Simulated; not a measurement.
# A HfS2/SnS2 heterostructure: alignment and tunnelling, part 2 of 2

Is the second crystal in HfS2/SnS2 a barrier for electrons, for holes, or both? The lead is HfS2 1T layers and the layer set into it SnS2 1T layers, on a common net of side 3.655 Å (+0.7 % and -0.7 % against typed lattice constants near PBE's). Layer spacings come from each crystal relaxed along the normal on that net, and the joins take the mean spacing. The first steps treat the bulk crystals alone.

PBE+D3(BJ) DFT, plane waves, PAW files (the session's first sound run).

So far, slowest decay in the lead, at its filling level (Å⁻¹): step 6 (transmission through the layer, stack HfS2 12 / SnS2 3 …) 0.144.

### 7. T(E) of the stack, stack HfS2 12 / SnS2 6, barrier thickness 11.66 Å

System of this step: HfS2 (12) / SnS2 (6). The cell holds 18 atoms: 12 S, 4 Hf and 2 Sn. Cell: a = 3.655 Å, b = 3.655 Å, c = 34.581 Å, α = 90.0°, β = 90.0°, γ = 120.0°. Regions: 0: HfS2, 12 atoms (8 S and 4 Hf); 1: SnS2, 6 atoms (4 S and 2 Sn). The structure's axis is c.

A thicker layer on the same net, with the same lead.

File input.yaml:

```yaml
crystal:
  lattice:
    - [3.655, 0.0, 0.0]
    - [-1.8275, 3.1653228508, 0.0]
    - [0.0, 0.0, 34.580523299]
  atoms:
    - { symbol: S, position: [0.3333333333, 0.6666666667, 0.0] }
    - { symbol: Hf, position: [0.0, 0.0, 0.041454115] }
    - { symbol: S, position: [0.6666666667, 0.3333333333, 0.08290823] }
    - { symbol: S, position: [0.3333333333, 0.6666666667, 0.1657060686] }
    - { symbol: Hf, position: [0.0, 0.0, 0.2071601836] }
    - { symbol: S, position: [0.6666666667, 0.3333333333, 0.2486142986] }
    - { symbol: S, position: [0.3333333333, 0.6666666667, 0.3314121373] }
    - { symbol: Hf, position: [0.0, 0.0, 0.3728662523] }
    - { symbol: S, position: [0.6666666667, 0.3333333333, 0.4143203672] }
    - { symbol: S, position: [0.3333333333, 0.6666666667, 0.4971182059] }
    - { symbol: Hf, position: [0.0, 0.0, 0.5385723209] }
    - { symbol: S, position: [0.6666666667, 0.3333333333, 0.5800264359] }
    - { symbol: S, position: [0.3333333333, 0.6666666667, 0.6628231571] }
    - { symbol: Sn, position: [0.0, 0.0, 0.7057192866] }
    - { symbol: S, position: [0.6666666667, 0.3333333333, 0.748615416] }
    - { symbol: S, position: [0.3333333333, 0.6666666667, 0.8314110199] }
    - { symbol: Sn, position: [0.0, 0.0, 0.8743071493] }
    - { symbol: S, position: [0.6666666667, 0.3333333333, 0.9172032787] }
kpoints:
  mp_grid: { grid: [8, 8, 1] }
scf:
  occupations: { method: fermi_dirac, width: 0.02585 }
  max_iter: 120
hamiltonian:
  xc: pbe
output:
  eigenvalues: true
  dos: { projected: true, e_range: [-5, 7], de: 0.05 }
  transmission:
    leads: [[4, 7]]
    kpoints: [[0.0, 0.0], [0.0, 0.5]]
    e_range: [-1.96, 2.44]
    de: 0.06
  write_potential: true
  write_density: true
  volumetric_format: npy
  elf: true
checkpoint:
  write: b6.run
  compress: false
  write_wavefunctions: false
```

On the command line:

```console
$ dft run input.yaml --threads 4 --pin off --max-ram 8192MiB --backend cpu --events-out ev --progress --plain --runs-dir out
```

The job ended after 15 s (4 threads of Arm Neoverse V2, shared host; peak memory 1.4 GiB; 58 s of CPU time).

This step gave:

* free energy: -85779.4219 eV
* Fermi energy: 9.004 eV
* potential step in the lower lead: 1.9 meV

One spin. Transmission, mean over the listed wavevectors against energy, zero at the Fermi level:

| energy (eV) | transmission, mean over the listed wavevectors |
| --- | --- |
| -1.96 | 0.586 |
| -1.78 | 0.520 |
| -1.66 | 0.919 |
| -1.60 | 0.988 |
| -1.48 | 0.919 |
| -1.36 | 0.856 |
| -1.18 | 0.467 |
| -1.06 | 0.448 |
| -0.88 | 0.397 |
| -0.76 | 0.343 |
| -0.58 | 0.215 |
| -0.46 | 0.0973 |
| -0.28 | 0 |
| -0.16 | 0 |
| 0.02 | 0 |
| 0.14 | 0 |
| 0.32 | 0 |
| 0.44 | 0 |
| 0.62 | 0.0222 |
| 0.74 | 0 |
| 0.92 | 0 |
| 1.04 | 0 |
| 1.22 | 0 |
| 1.34 | 5.0e-11 |
| 1.52 | 0 |
| 1.64 | 0 |
| 1.82 | 0 |
| 1.94 | 0 |
| 2.12 | 0.0899 |
| 2.24 | 0.447 |
| 2.42 | 0 |

Projected DOS an atom over height of the atomic layer and energy from the Fermi level. Layers: Hf S S Hf S S Hf S S Hf S S Sn S S Sn S S; projections on atoms miss part of the total, and the computed bands can run out at the top of the range; a column is the mean of 2 neighbouring layers, the last of those left over.

Values in states/eV, 22 rows by 9 columns, each cell a mean:
```
0.03 0.03 0.00 0.03 0.03 0.04 0.18 0.18 0.04
2.10 2.10 0.24 2.10 2.10 0.14 0.07 0.07 0.14
1.06 1.08 0.25 1.08 1.06 0.13 0.02 0.02 0.13
0.68 0.69 0.19 0.69 0.68 0.13 0.08 0.08 0.13
0.36 0.33 0.07 0.33 0.36 0.14 0.25 0.25 0.14
0.90 0.91 0.17 0.91 0.90 0.36 0.63 0.63 0.36
0.97 0.99 0.21 0.99 0.97 0.33 0.51 0.51 0.33
0.38 0.42 0.11 0.42 0.38 0.12 0.16 0.16 0.12
0.04 0.01 0.00 0.01 0.04 0.01 0.01 0.01 0.01
0.00 0.00 0.00 0.00 0.00 0.00 0.00 0.00 0.00
0.02 0.02 0.05 0.02 0.02 0.02 0.01 0.01 0.02
0.19 0.16 0.28 0.16 0.19 0.32 0.14 0.14 0.32
0.40 0.39 0.68 0.39 0.40 1.39 1.12 1.12 1.39
0.61 0.70 1.16 0.70 0.61 1.31 0.86 0.86 1.31
0.89 0.83 1.29 0.83 0.89 1.22 0.55 0.55 1.22
0.78 0.80 1.10 0.80 0.78 0.85 0.42 0.42 0.85
1.16 1.12 1.43 1.12 1.16 1.16 0.68 0.68 1.16
1.42 1.40 1.49 1.40 1.42 1.17 0.65 0.65 1.17
0.70 0.83 0.90 0.83 0.70 0.93 0.74 0.74 0.93
0.97 0.89 1.10 0.89 0.97 0.91 0.50 0.50 0.91
0.66 0.59 0.76 0.59 0.66 0.57 0.33 0.33 0.57
0.75 0.81 0.84 0.81 0.75 0.68 0.57 0.57 0.68
```
Columns: height of the atomic layer (Å) from 2.15 to 33.1 (not evenly spaced); rows upwards: energy from the Fermi level (eV) from -4.97 to 3.83.

Electrostatic potential energy in the ca plane at fractional y = 0.000, with atoms of Hf and Sn within 0.2 Å of it. With pseudopotentials it is smooth inside the atoms' cores, unlike the true potential.

Values in eV, 6 rows by 16 columns, each cell a mean:
```
 -4 -30  -7  12  14  11 -14 -29   2  13  14   8 -23 -23   8  14
  6  -6   5  12  14  11   3  -5   8  13  14  10  -1  -1  10  14
  8   9   9  10  14   9   9   9   8  12  13   8   9   9   8  13
  8   7   8  11  14  10   8   7   9  12  13   9   8   8   9  13
  4 -16   2  12  14  12  -2 -14   7  13  14  10  -9  -9  10  14
 -7 -30 -10  12  14  11 -18 -30   1  13  14   8 -25 -25   8  14
```
Columns run along c (16.0 Å, from fractional 0.00 to 0.46 of the cell; values clipped at the 3rd and 97th percentile), rows up along a (3.7 Å). Atoms in or near the plane, at fractional coordinates: Hf at (0.04, 0.00), Hf at (0.21, 0.00), Hf at (0.37, 0.00).

Valence density in the ca plane at fractional y = 0.000, with atoms of Hf and Sn within 0.2 Å of it. It is the smooth field of the valence electrons, not physical close to the nuclei.

Ten steps, logarithmic in the rise over the least value, from '0' (0 e/Å³) to '9' (30 e/Å³), each cell a mean:
```
00000148985100000000013676310000000001367641
00000125653100000000012444210000000001244421
00001112221110000000111121111000000011112111
00011111111111000001111111111100000111111111
00011111001111000001111000111100000111100011
00011111001111000001111000111100000111100011
00001111111111000000111111111100000011111111
00000123442100000000011232110000000001123311
00000137874100000000013565310000000001256531
00000158996200000000014787410000000001378741
```
Columns run along c (16.0 Å, from fractional 0.45 to 0.92 of the cell), rows up along a (3.7 Å). Atoms in or near the plane, at fractional coordinates: Hf at (0.54, 0.00), Sn at (0.71, 0.00), Sn at (0.87, 0.00).

ELF in the ca plane at fractional y = 0.000, with atoms of Hf and Sn within 0.2 Å of it. It is the smooth field of the valence electrons, not physical close to the nuclei.

Values, 6 rows by 16 columns, each cell a mean:
```
0.02 0.11 0.53 0.71 0.13 0.05 0.03 0.18 0.14 0.17 0.15 0.02 0.04 0.21 0.11 0.20
0.11 0.53 0.28 0.26 0.51 0.22 0.20 0.49 0.28 0.31 0.48 0.13 0.27 0.47 0.26 0.36
0.21 0.75 0.50 0.35 0.76 0.38 0.38 0.71 0.32 0.40 0.73 0.27 0.50 0.69 0.25 0.49
0.19 0.73 0.43 0.28 0.73 0.35 0.35 0.68 0.32 0.39 0.69 0.24 0.45 0.66 0.26 0.47
0.07 0.38 0.32 0.39 0.35 0.15 0.12 0.36 0.25 0.27 0.35 0.08 0.17 0.36 0.23 0.30
0.02 0.07 0.59 0.76 0.10 0.03 0.02 0.16 0.11 0.14 0.12 0.01 0.03 0.19 0.06 0.18
```
Columns run along c (16.0 Å, from fractional 0.45 to 0.92 of the cell), rows up along a (3.7 Å). Atoms in or near the plane, at fractional coordinates: Hf at (0.54, 0.00), Sn at (0.71, 0.00), Sn at (0.87, 0.00).

At the listed wavevectors the lead's channels close after -0.40 eV and open again at +0.56 eV (grid energies). At +0.76 eV, 0.2 eV over the upper of these grid energies, the mean transmission is 0, and at -0.60 eV it is 0.23. In the worse lead the potential repeats within 1.9 meV, which the program lets pass.

### 8. Band offsets

This step: Band offsets by the line-up of averaged potentials, PBE DFT, plane waves, PAW files.

The middles of both crystals in the thickest stack are taken as bulk-like. The averaged potential there ties each bulk run's band edges to one scale.

File align.yaml:

```yaml
offset:
  left: { bulk: { run: HfS2.run }, window: [6.208, 13.848], period: 5.7302 }
  right: { bulk: { run: SnS2.run }, window: [24.378, 30.208], period: 5.8299 }
  interface: { run: b6.run, axis: 3 }
```

On the command line:

```console
$ dft align-bands align.yaml -- --threads 4 --pin off
```

Wall time 0.07 s (4 threads).

This step gave:

| Item | Value |
| --- | --- |
| valence-band offset | -0.3727 eV |
| conduction-band offset | -0.02736 eV |
| line-up of the mean potentials | 1.531 eV |
| climb of the potential across the left window | -3.13e-7 eV |
| climb of the potential across the right window | 1.67e-4 eV |

The valence offset is -0.37 eV. Inside the windows the averaged potential varies by 0.003 eV at most, within the program's limit of 0.03 eV. By hand: the valence edge lies +3.246 eV from the mean potential in the first crystal and +1.342 eV in the second, and the means differ by +1.531 eV across the join, so the offset is (+1.342) − (+3.246) + (+1.531) = -0.373 eV.

### 9. The alignment as a diagram

This step: Band alignment, PBE DFT, plane waves, PAW files.

No new run: the edges on one scale.

Band alignment, in eV, zero at the valence edge of the left side:

|  | conduction bottom | valence top |
| --- | --- | --- |
| HfS2 (PBE) | 0.92 | 0.00 |
| SnS2 (PBE) | 0.89 | -0.37 |

### 10. Relaxation

This step: PBE+D3(BJ) DFT, plane waves, PAW files.

The stack is relaxed at a fixed cell, since the spacings at the joins were only estimated. The total length stays as laid. The atoms in the middle of the lead are held.

input.yaml, as its differences from that of step 7:

```diff
@@ -27,3 +27,3 @@
 scf:
-  occupations: { method: fermi_dirac, width: 0.02585 }
+  occupations: { method: fixed }
   max_iter: 120
@@ -31,17 +31,9 @@
   xc: pbe
+  dispersion: d3bj
 output:
-  eigenvalues: true
-  dos: { projected: true, e_range: [-5, 7], de: 0.05 }
-  transmission:
-    leads: [[4, 7]]
-    kpoints: [[0.0, 0.0], [0.0, 0.5]]
-    e_range: [-1.96, 2.44]
-    de: 0.06
-  write_potential: true
-  write_density: true
-  volumetric_format: npy
-  elf: true
-checkpoint:
-  write: b6.run
-  compress: false
-  write_wavefunctions: false
+  eigenvalues: false
+  forces: true
+relax:
+  f_tol: 0.03
+  max_steps: 40
+  constraints: [{ sites: [3, 4, 5, 6, 7, 8] }]
```

On the command line:

```console
$ dft run input.yaml --threads 4 --pin off --max-ram 8192MiB --backend cpu --events-out ev --progress --plain --runs-dir out
```

It took 9.9 s on 4 threads; peak memory 1.5 GiB; 39 s of CPU time.

No atom moved by 0.005 Å in the relaxation.

Numbers from this step:

* free energy: -85785.3993 eV
* Fermi energy: 8.541 eV

The largest force component on a free atom ends at 0.013 eV/Å.

### 11. T(E) with relaxed joins, stack HfS2 12 / SnS2 6, barrier thickness 11.66 Å

This step: PBE DFT, plane waves, PAW files; ballistic transmission by layer matching, the first crystal as both leads.

T(E) again on the relaxed positions.

input.yaml, as its differences from that of step 10:

```diff
@@ -27,3 +27,3 @@
 scf:
-  occupations: { method: fixed }
+  occupations: { method: fermi_dirac, width: 0.02585 }
   max_iter: 120
@@ -31,9 +31,11 @@
   xc: pbe
-  dispersion: d3bj
 output:
-  eigenvalues: false
-  forces: true
-relax:
-  f_tol: 0.03
-  max_steps: 40
-  constraints: [{ sites: [3, 4, 5, 6, 7, 8] }]
+  eigenvalues: true
+  transmission:
+    leads: [[4, 7]]
+    kpoints: [[0.0, 0.0], [0.0, 0.5]]
+    e_range: [-1.96, 2.44]
+    de: 0.06
+  write_potential: true
+  write_density: true
+  volumetric_format: npy
```

The job ended after 14 s (4 threads; peak memory 1.4 GiB).

Numbers from this step:

```
free energy  : -85779.4219 eV
Fermi energy : 9.004 eV
```

One spin. The transmission, mean over the listed wavevectors by energy, zero at the Fermi level:

energy (eV), transmission, mean over the listed wavevectors and a bar:
```
   -1.780      0.520 ################
   -1.600      0.988 ##############################
   -1.420      0.905 ###########################
   -1.180      0.467 ##############
   -1.000      0.434 #############
   -0.820      0.373 ###########
   -0.580      0.215 #######
   -0.400      0.031 #
   -0.220      0.000 
    0.020      0.000 
    0.200      0.000 
    0.380      0.000 
    0.620      0.022 #
    0.800      0.000 
    0.980      0.000 
    1.220      0.000 
    1.400      0.000 
    1.580      0.000 
    1.820      0.000 
    2.000      0.000 
    2.180      0.183 ######
    2.240      0.447 ##############
    2.420      0.000
```

At the listed wavevectors the lead's channels close after -0.40 eV and open again at +0.56 eV (grid energies). At +0.76 eV, 0.2 eV over the upper of these grid energies, the mean transmission is 0, and at -0.60 eV it is 0.23. In the worse lead the potential repeats within 1.9 meV, which the program lets pass.

### 12. A check of the settings

This step: PBE DFT, plane waves, PAW files; ballistic transmission by layer matching, the first crystal as both leads; changed: output.transmission.leads = [[0, 7], [1, 14]].

System of this step: HfS2 (12) / SnS2 (3). The cell holds 15 atoms: 10 S, 4 Hf and 1 Sn. Cell: a = 3.655 Å, b = 3.655 Å, c = 28.751 Å, α = 90.0°, β = 90.0°, γ = 120.0°. Regions: 0: HfS2, 12 atoms (8 S and 4 Hf); 1: SnS2, 3 atoms (2 S and 1 Sn). The structure's axis is c.

This run repeats an earlier one, its twin (the barrier run, HfS2 12 / SnS2 3), with one setting changed (output.transmission.leads; files written aside). The setting was drawn as a possible misstep, on purpose. Where the input is shown as a difference, that is against the step before, not the twin.

File input.yaml:

```yaml
crystal:
  lattice:
    - [3.655, 0.0, 0.0]
    - [-1.8275, 3.1653228508, 0.0]
    - [0.0, 0.0, 28.7506667843]
  atoms:
    - { symbol: S, position: [0.3333333333, 0.6666666667, 0.0] }
    - { symbol: Hf, position: [0.0, 0.0, 0.0498598867] }
    - { symbol: S, position: [0.6666666667, 0.3333333333, 0.0997197734] }
    - { symbol: S, position: [0.3333333333, 0.6666666667, 0.1993067712] }
    - { symbol: Hf, position: [0.0, 0.0, 0.2491666579] }
    - { symbol: S, position: [0.6666666667, 0.3333333333, 0.2990265447] }
    - { symbol: S, position: [0.3333333333, 0.6666666667, 0.3986135425] }
    - { symbol: Hf, position: [0.0, 0.0, 0.4484734292] }
    - { symbol: S, position: [0.6666666667, 0.3333333333, 0.4983333159] }
    - { symbol: S, position: [0.3333333333, 0.6666666667, 0.5979203137] }
    - { symbol: Hf, position: [0.0, 0.0, 0.6477802004] }
    - { symbol: S, position: [0.6666666667, 0.3333333333, 0.6976400871] }
    - { symbol: S, position: [0.3333333333, 0.6666666667, 0.7972257409] }
    - { symbol: Sn, position: [0.0, 0.0, 0.8488200436] }
    - { symbol: S, position: [0.6666666667, 0.3333333333, 0.9004143462] }
kpoints:
  mp_grid: { grid: [8, 8, 1] }
scf:
  occupations: { method: fermi_dirac, width: 0.02585 }
  max_iter: 120
hamiltonian:
  xc: pbe
output:
  eigenvalues: true
  transmission:
    leads: [[0, 7], [1, 14]]
    kpoints: [[0.0, 0.0], [0.0, 0.5]]
    e_range: [-1.96, 2.44]
    de: 0.06
  write_potential: true
  write_density: true
  volumetric_format: npy
```

Wall time 0.06 s (4 threads); peak memory 0.099 GiB.

The input was rejected at the start.

The program's message: “Error: inconsistent input (output.transmission.leads, crystal): the sites of the lead [0, 7] differ in their species, or no multiple of their step up to half the cell repeats the moments and Hubbard p …”

The change that led to it: output.transmission.leads = [[0, 7], [1, 14]].

### 13. A check of the settings

This step: PBE DFT, plane waves, PAW files; ballistic transmission by layer matching, the first crystal as both leads; changed: crystal.atoms[0].position = [0.66666667, 0.33333333, 0.09971977].

This run repeats an earlier one, its twin (the barrier run, HfS2 12 / SnS2 3), with one setting changed (starting moments or atoms; files written aside). The setting was drawn as a possible misstep, on purpose. Where the input is shown as a difference, that is against the step before, not the twin.

input.yaml, as its differences from that of step 12:

```diff
@@ -6,3 +6,3 @@
   atoms:
-    - { symbol: S, position: [0.3333333333, 0.6666666667, 0.0] }
+    - { symbol: S, position: [0.66666667, 0.33333333, 0.09971977] }
     - { symbol: Hf, position: [0.0, 0.0, 0.0498598867] }
@@ -31,3 +31,3 @@
   transmission:
-    leads: [[0, 7], [1, 14]]
+    leads: [[4, 7]]
     kpoints: [[0.0, 0.0], [0.0, 0.5]]
```

Wall time 0.02 s (4 threads); peak memory 0.033 GiB.

The input was rejected at the start.

The program's message: “Error: atoms 0 (S) and 2 (S) coincide: fractional positions [0.66666667, 0.33333333, 0.09971977] and [0.6666666667, 0.3333333333, 0.0997197734] are 1.00e-7 Å apart, within the symmetry tolerance 1e-5 …”

The change that led to it: crystal.atoms[0].position = [0.66666667, 0.33333333, 0.09971977].

### 14. What came out

```yaml
valence_band_offset_barrier_less_lead: -0.373 eV
conduction_band_offset_barrier_less_lead: -0.0274 eV
```

What this shows: On joins as laid the valence offset is -0.37 eV and the conduction offset -0.03 eV. One of the offsets is close to zero. The offsets join the lowest edges, whatever their valley, so carriers of one wavevector can meet a higher barrier. A semilocal functional narrows gaps, and that error enters the offsets. The transmission is the mean over the listed wavevectors alone, without spin-orbit coupling.

[Logs are printed without paths, hosts, clocks, repeated set-up lines and the standing remarks that a program may print on its own settings, such as how far it seeks lower states.]

[Hosts, paths, dates, database ids (printed as entryN), source tags and the programs' standing remarks are cut or masked in the printed files.]
